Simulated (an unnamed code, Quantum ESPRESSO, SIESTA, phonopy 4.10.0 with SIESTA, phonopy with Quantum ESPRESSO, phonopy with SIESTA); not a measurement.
# NaMgBr3 (Pm-3m): converging finite-displacement phonons, part 2 of 3

Aim: how the phonons of NaMgBr3 (Pm-3m) from displaced cells move with one setting, and at what cost.

Quantum ESPRESSO 7.5; DFT LDA, plane waves, GBRV ultrasoft pseudopotentials (first level; the others are named where they enter).

So far, highest optical zone-centre mode (no LO-TO term) (cm⁻¹): step 5 (force constants by phonopy, Quantum ESPRESSO LDA (own cell)) 251.

The structure was built from a prototype and need not be the compound's stable phase.

**7. Force constants by phonopy, basis TZP**

Level of this step: DFT LDA, numerical atomic orbitals (TZP), PseudoDojo norm-conserving pseudopotentials converted to PSML (phonopy 4.10.0 with SIESTA).

File phonons.py:

```python
import numpy as np
import phonopy

ph = phonopy.load('phonopy_disp.yaml', produce_fc=False, is_nac=False)
f = np.load('forces.npy')
ph.forces = f - f.mean(axis=1, keepdims=True)
ph.produce_force_constants()
ph.symmetrize_force_constants()
ph.run_qpoints([[0, 0, 0]])
print('THz', np.round(ph.qpoints.frequencies[0], 3))
ph.set_irreps([0, 0, 0], degeneracy_tolerance=0.05)
ph.show_irreps()
```

Started as:

```console
> python phonons.py
```

The program printed:

```text
THz [-2.479 -2.479 -2.479 -0.862 -0.862 -0.862 -0.     0.     0.     1.693
  1.693  1.693  8.236  8.236  8.236]

-------------------------------
  Irreducible representations
-------------------------------
q-point: [0. 0. 0.]
Point group: m-3m
Point group at q-point: m-3m

Original rotation matrices:

     1         2         3         4         5         6
 --------  --------  --------  --------  --------  --------
  1  0  0  -1  0  0   0 -1  0   0  1  0  -1  0  0   1  0  0
  0  1  0   0 -1  0   1  0  0  -1  0  0   0 -1  0   0  1  0
  0  0  1   0  0 -1   0  0  1   0  0 -1   0  0  1   0  0 -1

     7         8         9        10        11        12
 --------  --------  --------  --------  --------  --------
[...]
13        14        15        16        17        18
 --------  --------  --------  --------  --------  --------
[...]
37        38        39        40        41        42
[...]
43        44        45        46        47        48
[...]
Transformation matrix:

 1.000  0.000  0.000
 0.000  1.000  0.000
[...]
C2        sgd       C3        S6        C4        S4
[...]
C3        S6        C2        sgd       C3        S6
[...]
C4        S4        C3        S6        C4        S4
[...]
C3        S6        C2        sgd       C3        S6
 --------  --------  --------  --------  --------  --------
[...]
C2        sgd       C3        S6        C4        S4
 --------  --------  --------  --------  --------  --------
[...]
0  0 -1   0  0  1   0  0 -1   0  0  1   0  0 -1   0  0  1
  0 -1  0   0  1  0  -1  0  0   1  0  0   0  1  0   0 -1  0

Character table:

  1 (  -2.479): T1u
    ( 3,   0.0) ( 3, 180.0) ( 1,   0.0) ( 1, 180.0) ( 1, 180.0) ( 1,   0.0)
    ( 1,   0.0) ( 1, 180.0) ( 1, 180.0) ( 1,   0.0) ( 1, 180.0) ( 1,   0.0)
    ( 1, 180.0) ( 1,   0.0) ( 1, 180.0) ( 1,   0.0) ( 0,   0.0) ( 0,   0.0)
[...]
4 (  -0.862): T2u
[...]
7 (  -0.000): T1u
[...]
10 (   1.693): T1u
[...]
13 (   8.236): T1u
[...]
( 0,   0.0) ( 0,   0.0) ( 1, 180.0) ( 1,   0.0) ( 0,   0.0) ( 0,   0.0)
    ( 1, 180.0) ( 1,   0.0) ( 0,   0.0) ( 0,   0.0) ( 1,   0.0) ( 1, 180.0)
```

The highest optical mode goes from 251 cm⁻¹ in the first run to 275 cm⁻¹ in the same cell.

**8. Side by side: Quantum ESPRESSO LDA GBRV ultrasoft 45 (own cell) and SIESTA LDA TZP**

Both runs label their modes, so like is set beside like.

Numbers from this step:

| Quantity | Value |
| --- | --- |
| root-mean-square difference | 28.63 cm⁻¹ |
| largest difference | 45.54 cm⁻¹ |

Optical modes, paired by symmetry label. Frequencies side by side, by row:

| q (reciprocal lattice) | mode | Quantum ESPRESSO LDA GBRV ultrasoft 45 (own cell) (cm⁻¹) | SIESTA LDA TZP (cm⁻¹) |
| --- | --- | --- | --- |
| 0 0 0 | 1 | -81.5 | -82.69 |
| 0 0 0 | 2 | -81.5 | -82.69 |
| 0 0 0 | 3 | -81.5 | -82.69 |
| 0 0 0 | 7 | 16.8 | -28.74 |
| 0 0 0 | 8 | 16.8 | -28.74 |
| 0 0 0 | 9 | 16.8 | -28.74 |
| 0 0 0 | 10 | 81.71 | 56.48 |
| 0 0 0 | 11 | 81.71 | 56.48 |
| 0 0 0 | 12 | 81.71 | 56.48 |
| 0 0 0 | 13 | 250.9 | 274.7 |
| 0 0 0 | 14 | 250.9 | 274.7 |
| 0 0 0 | 15 | 250.9 | 274.7 |

The largest difference on the solved modes is 45.5 cm⁻¹, 18 % of the first level's highest frequency, on a mode that goes from 17 to 29i cm⁻¹.

**9. Displaced cells, basis SZ**

Strictly confined atomic orbitals (SZ) keep the basis small; forces then carry an error of the basis and a ripple from the real-space grid.

This step: DFT LDA, numerical atomic orbitals (SZ), PseudoDojo norm-conserving pseudopotentials converted to PSML (SIESTA 5.4.2).

File forces.py:

```python
import os
import numpy as np
from ase.io import read, write
from ase.units import Rydberg
from ase.calculators.siesta import Siesta
from ase.calculators.siesta.parameters import Species
from glob import glob

def calculator(label):
    return Siesta(label='siesta', directory=label, command='mpirun -n 4 siesta < PREFIX.fdf > PREFIX.out', xc='PW92', basis_set='SZ',
                  energy_shift=0.005 * Rydberg, mesh_cutoff=800 * Rydberg, spin='non-polarized', pseudo_path=os.path.abspath('pseudo'), symlink_pseudos=True,
                  species=[Species(symbol=e, basis_set='SZ', pseudopotential=e + '.psml') for e in ['Na', 'Mg', 'Br']],
                  fdf_arguments={'kgrid.MonkhorstPack': ['4 0 0 0.0', '0 4 0 0.0', '0 0 4 0.0'], 'SCF.DM.Tolerance': 1e-6, 'MaxSCFIterations': 200, 'SCF.MustConverge': True,
                                 'ElectronicTemperature': '0.01 eV', 'SCF.Mixer.Weight': 0.2, 'SCF.Mixer.History': 8, 'Diag.ParallelOverK': True,
                                 'Grid.CellSampling': ['0.5 0.5 0.0', '0.5 0.0 0.5', '0.0 0.5 0.5']})

forces = []
for name in sorted(glob('POSCAR-*')):
    atoms = read(name, format='vasp')
    atoms.calc = calculator(name.replace('POSCAR', 'disp'))
    forces.append(atoms.get_forces())
    print(name, 'energy', round(atoms.get_potential_energy(), 6), 'eV  largest force', round(float(abs(forces[-1]).max()), 5), 'eV/A', flush=True)
np.save('forces.npy', np.array(forces))
```

File POSCAR:

```
Na Mg Br
 1.0000000000000000
     5.1531870999999994    0.0000000000000000    0.0000000000000000
     0.0000000000000000    5.1531870999999994    0.0000000000000000
     0.0000000000000000    0.0000000000000000    5.1531870999999994
 Na  Mg  Br 
   1   1   3
Direct
  0.0000000000000000  0.0000000000000000  0.0000000000000000
  0.5000000000000000  0.5000000000000000  0.5000000000000000
  0.5000000000000000  0.5000000000000000  0.0000000000000000
  0.5000000000000000  0.0000000000000000  0.5000000000000000
  0.0000000000000000  0.5000000000000000  0.5000000000000000
```

File displace.py:

```python
import phonopy
from phonopy.interface.calculator import read_crystal_structure, write_supercells_with_displacements

cell, info = read_crystal_structure('POSCAR', interface_mode='vasp')
ph = phonopy.Phonopy(cell, supercell_matrix=[1, 1, 1], primitive_matrix='P')
ph.generate_displacements(distance=0.02)
write_supercells_with_displacements('vasp', ph.supercell, ph.supercells_with_displacements)
ph.save('phonopy_disp.yaml')
print(len(ph.supercells_with_displacements), 'displaced supercells of', len(ph.supercell), 'atoms')
```

Started as:

```console
> python displace.py
> python forces.py
```

The program printed:

```text
POSCAR-001 energy -4143.125924 eV  largest force 0.01152 eV/A
POSCAR-002 energy -4143.124479 eV  largest force 0.13334 eV/A
POSCAR-003 energy -4143.124731 eV  largest force 0.14525 eV/A
```

The largest force components lie between 0.012 and 0.15 eV/Å.

**10. Force constants by phonopy, basis SZ**

phonons.py is that of step 7.

Started as:

```console
> python phonons.py
```

The program printed:

```text
THz [-2.875 -2.875 -2.875 -0.    -0.     0.     0.559  0.559  0.559  3.653
  3.653  3.653  9.511  9.511  9.511]

-------------------------------
  Irreducible representations
-------------------------------
q-point: [0. 0. 0.]
Point group: m-3m
Point group at q-point: m-3m

Original rotation matrices:

     1         2         3         4         5         6
 --------  --------  --------  --------  --------  --------
  1  0  0  -1  0  0   0 -1  0   0  1  0  -1  0  0   1  0  0
  0  1  0   0 -1  0   1  0  0  -1  0  0   0 -1  0   0  1  0
  0  0  1   0  0 -1   0  0  1   0  0 -1   0  0  1   0  0 -1

     7         8         9        10        11        12
 --------  --------  --------  --------  --------  --------
[...]
13        14        15        16        17        18
 --------  --------  --------  --------  --------  --------
[...]
37        38        39        40        41        42
[...]
43        44        45        46        47        48
[...]
Transformation matrix:

 1.000  0.000  0.000
 0.000  1.000  0.000
[...]
C2        sgd       C3        S6        C4        S4
[...]
C3        S6        C2        sgd       C3        S6
[...]
C4        S4        C3        S6        C4        S4
[...]
C3        S6        C2        sgd       C3        S6
 --------  --------  --------  --------  --------  --------
[...]
C2        sgd       C3        S6        C4        S4
 --------  --------  --------  --------  --------  --------
[...]
0  0 -1   0  0  1   0  0 -1   0  0  1   0  0 -1   0  0  1
  0 -1  0   0  1  0  -1  0  0   1  0  0   0  1  0   0 -1  0

Character table:

  1 (  -2.875): T1u
    ( 3,   0.0) ( 3, 180.0) ( 1,   0.0) ( 1, 180.0) ( 1, 180.0) ( 1,   0.0)
    ( 1,   0.0) ( 1, 180.0) ( 1, 180.0) ( 1,   0.0) ( 1, 180.0) ( 1,   0.0)
    ( 1, 180.0) ( 1,   0.0) ( 1, 180.0) ( 1,   0.0) ( 0,   0.0) ( 0,   0.0)
[...]
4 (  -0.000): T1u
[...]
7 (   0.559): T2u
[...]
10 (   3.653): T1u
[...]
13 (   9.511): T1u
[...]
( 0,   0.0) ( 0,   0.0) ( 1, 180.0) ( 1,   0.0) ( 0,   0.0) ( 0,   0.0)
    ( 1, 180.0) ( 1,   0.0) ( 0,   0.0) ( 0,   0.0) ( 1,   0.0) ( 1, 180.0)
```

The highest optical mode goes from 251 cm⁻¹ in the first run to 317 cm⁻¹ in the same cell.

**11. The two compared: Quantum ESPRESSO LDA GBRV ultrasoft 45 (own cell) and SIESTA LDA SZ**

Numbers from this step:

| Property | Result |
| --- | --- |
| root-mean-square difference | 39.45 cm⁻¹ |
| largest difference | 66.34 cm⁻¹ |

Optical modes, paired by symmetry label. Frequencies side by side, by row:

| q (reciprocal lattice) | mode | Quantum ESPRESSO LDA GBRV ultrasoft 45 (own cell) (cm⁻¹) | SIESTA LDA SZ (cm⁻¹) |
| --- | --- | --- | --- |
| 0 0 0 | 1 | -81.5 | -95.9 |
| 0 0 0 | 2 | -81.5 | -95.9 |
| 0 0 0 | 3 | -81.5 | -95.9 |
| 0 0 0 | 7 | 16.8 | 18.66 |
| 0 0 0 | 8 | 16.8 | 18.66 |
| 0 0 0 | 9 | 16.8 | 18.66 |
| 0 0 0 | 10 | 81.71 | 121.9 |
| 0 0 0 | 11 | 81.71 | 121.9 |
| 0 0 0 | 12 | 81.71 | 121.9 |
| 0 0 0 | 13 | 250.9 | 317.2 |
| 0 0 0 | 14 | 250.9 | 317.2 |
| 0 0 0 | 15 | 250.9 | 317.2 |

The largest difference on the solved modes is 66.3 cm⁻¹, 26 % of the first level's highest frequency, on a mode that goes from 251 to 317 cm⁻¹.

**12. Forces on displaced atoms, basis SZP**

Strictly confined atomic orbitals (SZP) keep the basis small; forces then carry an error of the basis and a ripple from the real-space grid.

This step: DFT LDA, numerical atomic orbitals (SZP), PseudoDojo norm-conserving pseudopotentials converted to PSML (SIESTA 5.4.2).

Changes to forces.py since step 9:

```diff
@@ -9,5 +9,5 @@
 def calculator(label):
-    return Siesta(label='siesta', directory=label, command='mpirun -n 4 siesta < PREFIX.fdf > PREFIX.out', xc='PW92', basis_set='SZ',
+    return Siesta(label='siesta', directory=label, command='mpirun -n 4 siesta < PREFIX.fdf > PREFIX.out', xc='PW92', basis_set='SZP',
                   energy_shift=0.005 * Rydberg, mesh_cutoff=800 * Rydberg, spin='non-polarized', pseudo_path=os.path.abspath('pseudo'), symlink_pseudos=True,
-                  species=[Species(symbol=e, basis_set='SZ', pseudopotential=e + '.psml') for e in ['Na', 'Mg', 'Br']],
+                  species=[Species(symbol=e, basis_set='SZP', pseudopotential=e + '.psml') for e in ['Na', 'Mg', 'Br']],
                   fdf_arguments={'kgrid.MonkhorstPack': ['4 0 0 0.0', '0 4 0 0.0', '0 0 4 0.0'], 'SCF.DM.Tolerance': 1e-6, 'MaxSCFIterations': 200, 'SCF.MustConverge': True,
```

POSCAR is that of step 9.

displace.py is that of step 9.

Started as:

```console
> python displace.py
> python forces.py
```

The program printed:

```text
POSCAR-001 energy -4146.838285 eV  largest force 0.00899 eV/A
POSCAR-002 energy -4146.837338 eV  largest force 0.11489 eV/A
POSCAR-003 energy -4146.83736 eV  largest force 0.11982 eV/A
```

The largest force components lie between 0.0090 and 0.12 eV/Å.

**13. From forces to phonons, basis SZP**

phonons.py is that of step 10.

Started as:

```console
> python phonons.py
```

The program printed:

```text
THz [-2.546 -2.546 -2.546 -1.103 -1.103 -1.103 -0.    -0.     0.     1.618
  1.618  1.618  8.281  8.281  8.281]

-------------------------------
  Irreducible representations
-------------------------------
q-point: [0. 0. 0.]
Point group: m-3m
Point group at q-point: m-3m

Original rotation matrices:

     1         2         3         4         5         6
 --------  --------  --------  --------  --------  --------
  1  0  0  -1  0  0   0 -1  0   0  1  0  -1  0  0   1  0  0
  0  1  0   0 -1  0   1  0  0  -1  0  0   0 -1  0   0  1  0
  0  0  1   0  0 -1   0  0  1   0  0 -1   0  0  1   0  0 -1

     7         8         9        10        11        12
 --------  --------  --------  --------  --------  --------
[...]
13        14        15        16        17        18
 --------  --------  --------  --------  --------  --------
[...]
37        38        39        40        41        42
[...]
43        44        45        46        47        48
[...]
Transformation matrix:

 1.000  0.000  0.000
 0.000  1.000  0.000
[...]
C2        sgd       C3        S6        C4        S4
[...]
C3        S6        C2        sgd       C3        S6
[...]
C4        S4        C3        S6        C4        S4
[...]
C3        S6        C2        sgd       C3        S6
 --------  --------  --------  --------  --------  --------
[...]
C2        sgd       C3        S6        C4        S4
 --------  --------  --------  --------  --------  --------
[...]
0  0 -1   0  0  1   0  0 -1   0  0  1   0  0 -1   0  0  1
  0 -1  0   0  1  0  -1  0  0   1  0  0   0  1  0   0 -1  0

Character table:

  1 (  -2.546): T1u
    ( 3,   0.0) ( 3, 180.0) ( 1,   0.0) ( 1, 180.0) ( 1, 180.0) ( 1,   0.0)
    ( 1,   0.0) ( 1, 180.0) ( 1, 180.0) ( 1,   0.0) ( 1, 180.0) ( 1,   0.0)
    ( 1, 180.0) ( 1,   0.0) ( 1, 180.0) ( 1,   0.0) ( 0,   0.0) ( 0,   0.0)
[...]
4 (  -1.103): T2u
[...]
7 (  -0.000): T1u
[...]
10 (   1.618): T1u
[...]
13 (   8.281): T1u
[...]
( 0,   0.0) ( 0,   0.0) ( 1, 180.0) ( 1,   0.0) ( 0,   0.0) ( 0,   0.0)
    ( 1, 180.0) ( 1,   0.0) ( 0,   0.0) ( 0,   0.0) ( 1,   0.0) ( 1, 180.0)
```

The highest optical mode goes from 251 cm⁻¹ in the first run to 276 cm⁻¹ in the same cell.

**14. The two compared: Quantum ESPRESSO LDA GBRV ultrasoft 45 (own cell) and SIESTA LDA SZP**

Worked out from the results:

```yaml
root_mean_square_difference: 32.77 cm⁻¹
largest_difference: 53.61 cm⁻¹
```

Optical modes, paired by symmetry label. Frequencies side by side, by row:

| q (reciprocal lattice) | mode | Quantum ESPRESSO LDA GBRV ultrasoft 45 (own cell) (cm⁻¹) | SIESTA LDA SZP (cm⁻¹) |
| --- | --- | --- | --- |
| 0 0 0 | 1 | -81.5 | -84.93 |
| 0 0 0 | 2 | -81.5 | -84.93 |
| 0 0 0 | 3 | -81.5 | -84.93 |
| 0 0 0 | 7 | 16.8 | -36.81 |
| 0 0 0 | 8 | 16.8 | -36.81 |
| 0 0 0 | 9 | 16.8 | -36.81 |
| 0 0 0 | 10 | 81.71 | 53.98 |
| 0 0 0 | 11 | 81.71 | 53.98 |
| 0 0 0 | 12 | 81.71 | 53.98 |
| 0 0 0 | 13 | 250.9 | 276.2 |
| 0 0 0 | 14 | 250.9 | 276.2 |
| 0 0 0 | 15 | 250.9 | 276.2 |

The largest difference on the solved modes is 53.6 cm⁻¹, 21 % of the first level's highest frequency, on a mode that goes from 17 to 37i cm⁻¹.

**15. Displaced cells, basis DZ**

Strictly confined atomic orbitals (DZ) keep the basis small; forces then carry an error of the basis and a ripple from the real-space grid.

This step: DFT LDA, numerical atomic orbitals (DZ), PseudoDojo norm-conserving pseudopotentials converted to PSML (SIESTA 5.4.2).

Changes to forces.py since step 12:

```diff
@@ -9,5 +9,5 @@
 def calculator(label):
-    return Siesta(label='siesta', directory=label, command='mpirun -n 4 siesta < PREFIX.fdf > PREFIX.out', xc='PW92', basis_set='SZP',
+    return Siesta(label='siesta', directory=label, command='mpirun -n 4 siesta < PREFIX.fdf > PREFIX.out', xc='PW92', basis_set='DZ',
                   energy_shift=0.005 * Rydberg, mesh_cutoff=800 * Rydberg, spin='non-polarized', pseudo_path=os.path.abspath('pseudo'), symlink_pseudos=True,
-                  species=[Species(symbol=e, basis_set='SZP', pseudopotential=e + '.psml') for e in ['Na', 'Mg', 'Br']],
+                  species=[Species(symbol=e, basis_set='DZ', pseudopotential=e + '.psml') for e in ['Na', 'Mg', 'Br']],
                   fdf_arguments={'kgrid.MonkhorstPack': ['4 0 0 0.0', '0 4 0 0.0', '0 0 4 0.0'], 'SCF.DM.Tolerance': 1e-6, 'MaxSCFIterations': 200, 'SCF.MustConverge': True,
```

POSCAR is that of step 12.

displace.py is that of step 12.

Started as:

```console
> python displace.py
> python forces.py
```

The program printed:

```text
POSCAR-001 energy -4145.613906 eV  largest force 0.01427 eV/A
POSCAR-002 energy -4145.612179 eV  largest force 0.15829 eV/A
POSCAR-003 energy -4145.61273 eV  largest force 0.14471 eV/A
```

The largest force components lie between 0.014 and 0.16 eV/Å.

**16. From forces to phonons, basis DZ**

phonons.py is that of step 13.

Started as:

```console
> python phonons.py
```

The program printed:

```text
THz [-3.231 -3.231 -3.231 -0.648 -0.648 -0.648 -0.    -0.     0.     3.095
  3.095  3.095 10.256 10.256 10.256]

-------------------------------
  Irreducible representations
-------------------------------
q-point: [0. 0. 0.]
Point group: m-3m
Point group at q-point: m-3m

Original rotation matrices:

     1         2         3         4         5         6
 --------  --------  --------  --------  --------  --------
  1  0  0  -1  0  0   0 -1  0   0  1  0  -1  0  0   1  0  0
  0  1  0   0 -1  0   1  0  0  -1  0  0   0 -1  0   0  1  0
  0  0  1   0  0 -1   0  0  1   0  0 -1   0  0  1   0  0 -1

     7         8         9        10        11        12
 --------  --------  --------  --------  --------  --------
[...]
13        14        15        16        17        18
 --------  --------  --------  --------  --------  --------
[...]
37        38        39        40        41        42
[...]
43        44        45        46        47        48
[...]
Transformation matrix:

 1.000  0.000  0.000
 0.000  1.000  0.000
[...]
C2        sgd       C3        S6        C4        S4
[...]
C3        S6        C2        sgd       C3        S6
[...]
C4        S4        C3        S6        C4        S4
[...]
C3        S6        C2        sgd       C3        S6
 --------  --------  --------  --------  --------  --------
[...]
C2        sgd       C3        S6        C4        S4
 --------  --------  --------  --------  --------  --------
[...]
0  0 -1   0  0  1   0  0 -1   0  0  1   0  0 -1   0  0  1
  0 -1  0   0  1  0  -1  0  0   1  0  0   0  1  0   0 -1  0

Character table:

  1 (  -3.231): T1u
    ( 3,   0.0) ( 3, 180.0) ( 1,   0.0) ( 1, 180.0) ( 1, 180.0) ( 1,   0.0)
    ( 1,   0.0) ( 1, 180.0) ( 1, 180.0) ( 1,   0.0) ( 1, 180.0) ( 1,   0.0)
    ( 1, 180.0) ( 1,   0.0) ( 1, 180.0) ( 1,   0.0) ( 0,   0.0) ( 0,   0.0)
[...]
4 (  -0.648): T2u
[...]
7 (  -0.000): T1u
[...]
10 (   3.095): T1u
[...]
13 (  10.256): T1u
[...]
( 0,   0.0) ( 0,   0.0) ( 1, 180.0) ( 1,   0.0) ( 0,   0.0) ( 0,   0.0)
    ( 1, 180.0) ( 1,   0.0) ( 0,   0.0) ( 0,   0.0) ( 1,   0.0) ( 1, 180.0)
```

The highest optical mode goes from 251 cm⁻¹ in the first run to 342 cm⁻¹ in the same cell.

**17. The two compared: Quantum ESPRESSO LDA GBRV ultrasoft 45 (own cell) and SIESTA LDA DZ**

Numbers from this step:

* root-mean-square difference: 52.31 cm⁻¹
* largest difference: 91.2 cm⁻¹

Optical modes, paired by symmetry label. Frequencies side by side, by row:

| q (reciprocal lattice) | mode | Quantum ESPRESSO LDA GBRV ultrasoft 45 (own cell) (cm⁻¹) | SIESTA LDA DZ (cm⁻¹) |
| --- | --- | --- | --- |
| 0 0 0 | 1 | -81.5 | -107.8 |
| 0 0 0 | 2 | -81.5 | -107.8 |
| 0 0 0 | 3 | -81.5 | -107.8 |
| 0 0 0 | 7 | 16.8 | -21.6 |
| 0 0 0 | 8 | 16.8 | -21.6 |
| 0 0 0 | 9 | 16.8 | -21.6 |
| 0 0 0 | 10 | 81.71 | 103.2 |
| 0 0 0 | 11 | 81.71 | 103.2 |
| 0 0 0 | 12 | 81.71 | 103.2 |
| 0 0 0 | 13 | 250.9 | 342.1 |
| 0 0 0 | 14 | 250.9 | 342.1 |
| 0 0 0 | 15 | 250.9 | 342.1 |

The largest difference on the solved modes is 91.2 cm⁻¹, 36 % of the first level's highest frequency, on a mode that goes from 251 to 342 cm⁻¹.

[end of part 2 of 3]

[Host names and launcher messages were left out of these logs when they were recorded.]

[Logs are printed without paths, hosts, clocks, repeated set-up lines and the standing remarks that a program may print on its own settings, such as how far it seeks lower states.]

[Hosts, paths, dates, database ids (printed as entryN), source tags and the programs' standing remarks are cut or masked in the printed files.]
